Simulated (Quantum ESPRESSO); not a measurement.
**KAgCl2 (invented, started as alpha-NaFeO2): band edges, effective masses and transport**

How do electrons and holes move in KAgCl2 (invented, started as alpha-NaFeO2)? Find the band edges, their curvature and the transport coefficients against doping.

Program: Quantum ESPRESSO 7.5. Level of theory: DFT PBE, scalar-relativistic, plane waves, GBRV ultrasoft pseudopotentials. Results are calculated unless marked as measured.

## 1. The starting structure

The structure is trigonal, space group R-3m (No. 166). Conventional cell: a = 4.349 Å, b = 4.349 Å, c = 21.304 Å, α = 90.00°, β = 90.00°, γ = 120.00°. Nearest to K lie 6 Cl at 3.07 Å. Nearest to Ag lie 6 Cl at 3.07 Å. Nearest to Cl lie 3 K at 3.07 Å and 3 Ag at 3.07 Å. Farther neighbours and most contacts between anions are not listed.

## 2. A first look on a coarse mesh

A cheap first run: it tells metal from semiconductor and sets the mesh and the occupations of what follows.

The input, probe.in:

```
&CONTROL
  calculation = 'scf'
  prefix      = 'x'
  outdir      = './tmp'
  pseudo_dir  = './pseudo'
  tprnfor     = .true.
  tstress     = .true.
  verbosity   = 'high'
/
&SYSTEM
  ibrav       = 0
  nat         = 4
  ntyp        = 3
  ecutwfc     = 40.0
  ecutrho     = 240.0
  occupations = 'smearing'
  smearing    = 'gaussian'
  degauss     = 0.01
/
&ELECTRONS
  conv_thr         = 1.0d-07
  mixing_beta      = 0.7
  electron_maxstep = 100
/
ATOMIC_SPECIES
 K      39.0983  K.upf
 Ag    107.8682  Ag.upf
 Cl     35.4500  Cl.upf
CELL_PARAMETERS angstrom
     2.174353028    1.255363306    7.101408000
    -2.174353028    1.255363306    7.101408000
     0.000000000   -2.510726612    7.101408000
ATOMIC_POSITIONS crystal
 K      0.000000000   0.000000000   0.000000000
 Ag     0.500000000   0.500000000   0.500000000
 Cl     0.250000000   0.250000000   0.250000000
 Cl     0.750000000   0.750000000   0.750000000
K_POINTS automatic
 6 6 6 0 0 0
```

Run with:

```console
$ OMP_NUM_THREADS=1 mpirun -n 4 pw.x -nk 4 -in probe.in > probe.out
```

Output:

```text
Program PWSCF v.7.5

     This program is part of the open-source Quantum ESPRESSO suite
     for quantum simulation of materials; please cite
         "P. Giannozzi et al., J. Phys.:Condens. Matter 21 395502 (2009);
         "P. Giannozzi et al., J. Phys.:Condens. Matter 29 465901 (2017);
         "P. Giannozzi et al., J. Chem. Phys. 152 154105 (2020);
     in publications or presentations arising from this work. More details at

     Message from routine setup:
     using ibrav=0 with symmetry is DISCOURAGED, use correct ibrav instead

     G-vector sticks info
     --------------------
     sticks:   dense  smooth     PW     G-vecs:    dense   smooth      PW
     Sum        2151    1423    439                49375    26839    4639

     Using Slab Decomposition

     bravais-lattice index     =            0
     lattice parameter (alat)  =      14.2338  a.u.
     unit-cell volume          =     784.8593 (a.u.)^3
     number of atoms/cell      =            4
     number of atomic types    =            3
     number of electrons       =        42.00
     number of Kohn-Sham states=           25
     kinetic-energy cutoff     =      40.0000  Ry
     charge density cutoff     =     240.0000  Ry
     scf convergence threshold =      1.0E-07
     mixing beta               =       0.7000
     number of iterations used =            8  plain     mixing
     Exchange-correlation=  SLA  PW   PBX  PBC
                           (   1   4   3   4   0   0   0)

     celldm(1)=  14.233758  celldm(2)=   0.000000  celldm(3)=   0.000000
     celldm(4)=   0.000000  celldm(5)=   0.000000  celldm(6)=   0.000000

     crystal axes: (cart. coord. in units of alat)
               a(1) = (   0.288675   0.166667   0.942809 )
               a(2) = (  -0.288675   0.166667   0.942809 )
               a(3) = (   0.000000  -0.333333   0.942809 )

     reciprocal axes: (cart. coord. in units 2 pi/alat)
               b(1) = (  1.732051  1.000000  0.353553 )
               b(2) = ( -1.732051  1.000000  0.353553 )
               b(3) = (  0.000000 -2.000000  0.353553 )

     PseudoPot. # 1 for K  read from file:
     ./pseudo/K.upf
     Pseudo is Ultrasoft + core correction, Zval =  9.0
     Using radial grid of  841 points,  6 beta functions with:
                l(1) =   0
                l(2) =   0
                l(3) =   1
                l(4) =   1
                l(5) =   2
                l(6) =   2
     Q(r) pseudized with  6 coefficients,  rinner =    1.500   1.500   1.500
                                                       1.500   1.500

     PseudoPot. # 2 for Ag read from file:
     ./pseudo/Ag.upf
     Pseudo is Ultrasoft + core correction, Zval = 19.0
     Using radial grid of  887 points,  6 beta functions with:
                l(1) =   0
                l(2) =   0
                l(3) =   1
                l(4) =   1
                l(5) =   2
                l(6) =   2
     Q(r) pseudized with  6 coefficients,  rinner =    1.300   1.300   1.300
                                                       1.300   1.300

     PseudoPot. # 3 for Cl read from file:
     ./pseudo/Cl.upf
     Pseudo is Ultrasoft + core correction, Zval =  7.0
     Using radial grid of  909 points,  6 beta functions with:
                l(1) =   0
                l(2) =   0
                l(3) =   1
                l(4) =   1
                l(5) =   2
                l(6) =   2
     Q(r) pseudized with  8 coefficients,  rinner =    1.300   1.300   1.300
                                                       1.300   1.300

     atomic species   valence    mass     pseudopotential
     K                 9.00    39.09830     K ( 1.00)
     Ag               19.00   107.86820     Ag( 1.00)
     Cl                7.00    35.45000     Cl( 1.00)

     12 Sym. Ops., with inversion, found

                                    s                        frac. trans.

      isym =  1     identity

 cryst.   s( 1) = (     1          0          0      )
                  (     0          1          0      )
                  (     0          0          1      )

 cart.    s( 1) = (  1.0000000 -0.0000000 -0.0000000 )
                  ( -0.0000000  1.0000000  0.0000000 )
                  (  0.0000000  0.0000000  1.0000000 )

      isym =  2     180 deg rotation - cart. axis [1,0,0]

 cryst.   s( 2) = (     0         -1          0      )
                  (    -1          0          0      )
                  (     0          0         -1      )

 cart.    s( 2) = (  1.0000000  0.0000000  0.0000000 )
                  (  0.0000000 -1.0000000 -0.0000000 )
                  (  0.0000000 -0.0000000 -1.0000000 )

      isym =  3     120 deg rotation - cryst. axis [0,0,1]

 cryst.   s( 3) = (     0          1          0      )
                  (     0          0          1      )
                  (     1          0          0      )

 cart.    s( 3) = ( -0.5000000 -0.8660254 -0.0000000 )
                  (  0.8660254 -0.5000000  0.0000000 )
                  (  0.0000000 -0.0000000  1.0000000 )

      isym =  4     120 deg rotation - cryst. axis [0,0,-1]

 cryst.   s( 4) = (     0          0          1      )
                  (     1          0          0      )
                  (     0          1          0      )

 cart.    s( 4) = ( -0.5000000  0.8660254 -0.0000000 )
                  ( -0.8660254 -0.5000000  0.0000000 )
                  ( -0.0000000  0.0000000  1.0000000 )

      isym =  5     180 deg rotation - cryst. axis [0,1,0]

 cryst.   s( 5) = (    -1          0          0      )
[...]
cart.    s( 5) = ( -0.5000000 -0.8660254  0.0000000 )
[...]
isym =  6     180 deg rotation - cryst. axis [1,1,0]

 cryst.   s( 6) = (     0          0         -1      )
[...]
cart.    s( 6) = ( -0.5000000  0.8660254  0.0000000 )
[...]
isym =  7     inversion

 cryst.   s( 7) = (    -1          0          0      )
[...]
cart.    s( 7) = ( -1.0000000  0.0000000  0.0000000 )
[...]
isym =  8     inv. 180 deg rotation - cart. axis [1,0,0]

 cryst.   s( 8) = (     0          1          0      )
[...]
cart.    s( 8) = ( -1.0000000 -0.0000000 -0.0000000 )
[...]
isym =  9     inv. 120 deg rotation - cryst. axis [0,0,1]

 cryst.   s( 9) = (     0         -1          0      )
[...]
cart.    s( 9) = (  0.5000000  0.8660254  0.0000000 )
[...]
isym = 10     inv. 120 deg rotation - cryst. axis [0,0,-1]

[...]
k = 0.0000 0.6667 0.0589 (  3350 PWs)   bands (ev):

[...]
k =-0.2887-0.1667 0.2946 (  3358 PWs)   bands (ev):

[...]
k =-0.2887 1.5000 0.0000 (  3341 PWs)   bands (ev):

[...]
k =-0.2887 1.1667 0.0589 (  3356 PWs)   bands (ev):

[...]
k =-0.2887 0.8333 0.1179 (  3342 PWs)   bands (ev):

[...]
k = 1.1547 0.6667-0.2946 (  3346 PWs)   bands (ev):

[...]
k = 1.1547 0.3333-0.2357 (  3364 PWs)   bands (ev):

[...]
k = 1.1547-0.0000-0.1768 (  3352 PWs)   bands (ev):

[...]
occupation numbers
[...]
k = 0.8660 0.5000-0.1768 (  3363 PWs)   bands (ev):

[...]
occupation numbers
[...]
k = 0.0000 0.0000 0.3536 (  3357 PWs)   bands (ev):

[...]
occupation numbers
[...]
k = 0.0000 1.6667 0.0589 (  3343 PWs)   bands (ev):

[...]
occupation numbers
[...]
k = 0.0000 1.3333 0.1179 (  3354 PWs)   bands (ev):

[...]
10.2561

     occupation numbers
[...]
0.0000

          k = 1.4434 0.8333-0.2357 (  3347 PWs)   bands (ev):

[...]
10.4372

     occupation numbers
[...]
0.0000

          k = 1.4434 0.5000-0.1768 (  3346 PWs)   bands (ev):

[...]
10.2646

     occupation numbers
[...]
1.0000   1.0000   1.0000   1.0000   1.0000   1.0000   1.0000   1.0000
     1.0000   1.0000   1.0000   1.0000   1.0000   0.0000   0.0000   0.0000
     0.0000

          k =-0.0000 0.0000-0.5303 (  3334 PWs)   bands (ev):

   -86.0892 -49.6146 -49.6048 -49.6048 -24.9969 -10.3995 -10.2149  -8.4676
    -8.4676  -8.3049   0.6368   0.8336   0.8336   1.3034   1.4855   1.4855
     1.6768   1.7352   1.7352   2.6547   2.6547   5.9708   7.9168  10.2692
    10.9293

     occupation numbers
     1.0000   1.0000   1.0000   1.0000   1.0000   1.0000   1.0000   1.0000
     1.0000   1.0000   1.0000   1.0000   1.0000   1.0000   1.0000   1.0000
     1.0000   1.0000   1.0000   1.0000   1.0000   0.0000   0.0000   0.0000
     0.0000

     the Fermi energy is     3.5520 ev

!    total energy              =    -419.51910909 Ry
     estimated scf accuracy    <       0.00000006 Ry
     smearing contrib. (-TS)   =      -0.00000000 Ry
     internal energy E=F+TS    =    -419.51910909 Ry

     The total energy is F=E-TS. E is the sum of the following terms:
     one-electron contribution =    -271.13465058 Ry
     hartree contribution      =     146.16928635 Ry
     xc contribution           =     -56.97157071 Ry
     ewald contribution        =    -237.58217416 Ry

     convergence has been achieved in   9 iterations

     negative rho (up, down):  2.913E-02 0.000E+00

     Forces acting on atoms (cartesian axes, Ry/au):

     atom    1 type  1   force =     0.00000000   -0.00000000    0.00000000
     atom    2 type  2   force =    -0.00000000   -0.00000000    0.00000000
     atom    3 type  3   force =    -0.00000000    0.00000000   -0.02698067
     atom    4 type  3   force =    -0.00000000   -0.00000000    0.02698067
     The non-local contrib.  to forces
     atom    1 type  1   force =    -0.00000000    0.00000000   -0.00000000
     atom    2 type  2   force =     0.00000000    0.00000000    0.00000000
     atom    3 type  3   force =     0.00000000   -0.00000000   -0.07537776
     atom    4 type  3   force =     0.00000000    0.00000000    0.07537776
     The ionic contribution  to forces
     atom    1 type  1   force =     0.00000000   -0.00000000   -0.00000000
     atom    2 type  2   force =    -0.00000000   -0.00000000    0.00000000
     atom    3 type  3   force =    -0.00000000   -0.00000000    5.56474377
     atom    4 type  3   force =    -0.00000000    0.00000000   -5.56474377
     The local contribution  to forces
     atom    1 type  1   force =     0.00000000    0.00000000   -0.00000000
     atom    2 type  2   force =     0.00000000    0.00000000    0.00000000
     atom    3 type  3   force =     0.00000000    0.00000000   -5.51959470
     atom    4 type  3   force =    -0.00000000   -0.00000000    5.51959470
     The core correction contribution to forces
[...]
The Hubbard contrib.    to forces
     atom    1 type  1   force =     0.00000000    0.00000000    0.00000000
     atom    2 type  2   force =     0.00000000    0.00000000    0.00000000
     atom    3 type  3   force =     0.00000000    0.00000000    0.00000000
     atom    4 type  3   force =     0.00000000    0.00000000    0.00000000
     The SCF correction term to forces
     atom    1 type  1   force =     0.00000000   -0.00000000   -0.00000000
     atom    2 type  2   force =     0.00000000    0.00000000   -0.00000000
     atom    3 type  3   force =    -0.00000000   -0.00000000    0.00029304
     atom    4 type  3   force =     0.00000000    0.00000000   -0.00029304

     Total force =     0.038156     Total SCF correction =     0.000414

     Computing stress (Cartesian axis) and pressure

     negative rho (up, down):  2.913E-02 0.000E+00
          total   stress  (Ry/bohr**3)                   (kbar)     P=      -22.03
  -0.00013941  -0.00000000  -0.00000000          -20.51       -0.00       -0.00
  -0.00000000  -0.00013941   0.00000000           -0.00      -20.51        0.00
  -0.00000000  -0.00000000  -0.00017051           -0.00       -0.00      -25.08

     kinetic stress (kbar)  13496.08     -0.00      0.00
                                0.00  13496.08      0.00
                                0.00      0.00  13494.28

     local   stress (kbar) -12293.27     -0.00      0.00
                               -0.00 -12293.27      0.00
                                0.00      0.00  -4018.53

     nonloc. stress (kbar)   4841.47     -0.00     -0.00
                               -0.00   4841.47      0.00
                               -0.00      0.00   4838.80

     hartree stress (kbar)  10489.08      0.00     -0.00
                                0.00  10489.08     -0.00
                               -0.00     -0.00   6418.14

     exc-cor stress (kbar)  -1421.70      0.00      0.00
                                0.00  -1421.70      0.00
                                0.00      0.00  -1421.61

     corecor stress (kbar)  -1690.27     -0.00     -0.00
                               -0.00  -1690.27      0.00
                               -0.00      0.00  -1690.27

     ewald   stress (kbar) -13441.90      0.00     -0.00
                                0.00 -13441.90     -0.00
                               -0.00     -0.00 -17645.90

     hubbard stress (kbar)      0.00      0.00      0.00
                                0.00      0.00      0.00
                                0.00      0.00      0.00

     DFT-D   stress (kbar)      0.00      0.00      0.00
[...]
XDM     stress (kbar)      0.00      0.00      0.00
[...]
dft-nl  stress (kbar)      0.00      0.00      0.00
                                0.00      0.00      0.00
                                0.00      0.00      0.00

     TS-vdW  stress (kbar)      0.00      0.00      0.00
                                0.00      0.00      0.00
                                0.00      0.00      0.00

     MDB     stress (kbar)      0.00      0.00      0.00
                                0.00      0.00      0.00
                                0.00      0.00      0.00

     3D-RISM stress (kbar)      0.00      0.00      0.00
                                0.00      0.00      0.00
                                0.00      0.00      0.00

     Writing all to output data dir ./tmp/x.save/ :
     XML data file, charge density, pseudopotentials, collected wavefunctions

   JOB DONE.
```

Elapsed: 25 s, on 4 MPI ranks of Intel Xeon Platinum 8559C (Emerald Rapids), shared host; peak memory 0.15 GiB; 97 s of CPU time.

This step gave:

* free energy: -5707.8483 eV
* energy per atom: -1426.9621 eV
* volume per atom: 29.08 Å³
* pressure: -2.203 GPa
* gap on the ground-state mesh: 2.583 eV

Force by atom:

| atom | x (eV/Å) | y (eV/Å) | z (eV/Å) | size |
| --- | --- | --- | --- | --- |
| K1 | 0.000 | 0.000 | 0.000 | 0.000 |
| Ag2 | 0.000 | 0.000 | 0.000 | 0.000 |
| Cl3 | 0.000 | 0.000 | -0.694 | 0.694 |
| Cl4 | 0.000 | 0.000 | 0.694 | 0.694 |

The cell starts stretched (-2.2 GPa), and the mesh shows a gap of 2.58 eV.

[end of part 1 of 7]

[Launcher and loader lines and one remark on files are left out of these logs.]

[Logs are printed without paths, hosts, clocks, repeated set-up lines and the standing remarks that a program may print on its own settings, such as how far it seeks lower states.]

[Hosts, paths, dates, database ids (printed as entryN), source tags and the programs' standing remarks are cut or masked in the printed files.]
